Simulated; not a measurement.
### Structural relaxation of random alloy of the zinc-blende GaP-GaAs line, x = 0.875 (64 atoms)

The cell holds 64 atoms: 32 Ga, 28 As and 4 P. Cell: a = 11.434 Å, b = 11.435 Å, c = 11.434 Å, α = 90.0°, β = 90.0°, γ = 90.0°. It derives from GaP (zinc-blende GaP-GaAs) and GaAs, repeated 2×2×2. zinc-blende GaP-GaAs: 64 atoms, 28 of 32 P sites given to As at random, cell and internal coordinates interpolated linearly between the end members (Vegard's rule), displaced by a Gaussian of 0.02 Å. Lattice constants are starting values near those of PBE; then relaxed.

* method: Kohn-Sham DFT, PBE, PAW (set soft_2), plane waves (and 3 further levels or steps)
* program: unnamed code
* settings of one run: cutoff 420 eV, 1×1×1 k-mesh, Fermi-Dirac occupations, smearing width 0.025 eV, threads 4, repeats 1×1×1, PAW set soft 2
* cost: 7 runs, 12 min in all on 4 threads of Intel Xeon Platinum 8488C (Sapphire Rapids), shared host (the runs of this entry)
* notes: One k-point samples the zone, so gaps and level spacings can miss the band edges. The highest filled and lowest empty levels differ by 0.294 eV (at Γ alone); a semilocal functional tends to put such gaps too low. The host structure and its lattice constant were typed by rule, without a check against the phase diagram. Only the Γ point is sampled in the main run, in a cell whose shortest periodic width is 11 Å.
* energy change in the relaxation: -9.277 meV/atom
* r.m.s. displacement: 0.049 Å
* largest displacement: 0.103 Å
* free energy per atom: -4063.5636 eV/atom
* density: 4.946 g/cm³
* pressure: 0.002054 GPa
* r.m.s. force component: 0.00099 eV/Å
* spacing of highest filled and lowest empty level: 0.2942 eV
* wall time of the 7 DFT runs: 12 min

Relaxation lowers the energy by 9.28 meV/atom and moves atoms by 0.049 Å r.m.s.; the r.m.s. force component goes from 0.26 to 9.9e-4 eV/Å. Displacements are taken in the final cell, so they leave out its strain. By the final cutoffs no bond was broken or made. The cell shrank by 0.1 % in volume.

[Hosts, paths, dates, database ids (printed as entryN), source tags and the programs' standing remarks are cut or masked in the printed files.]
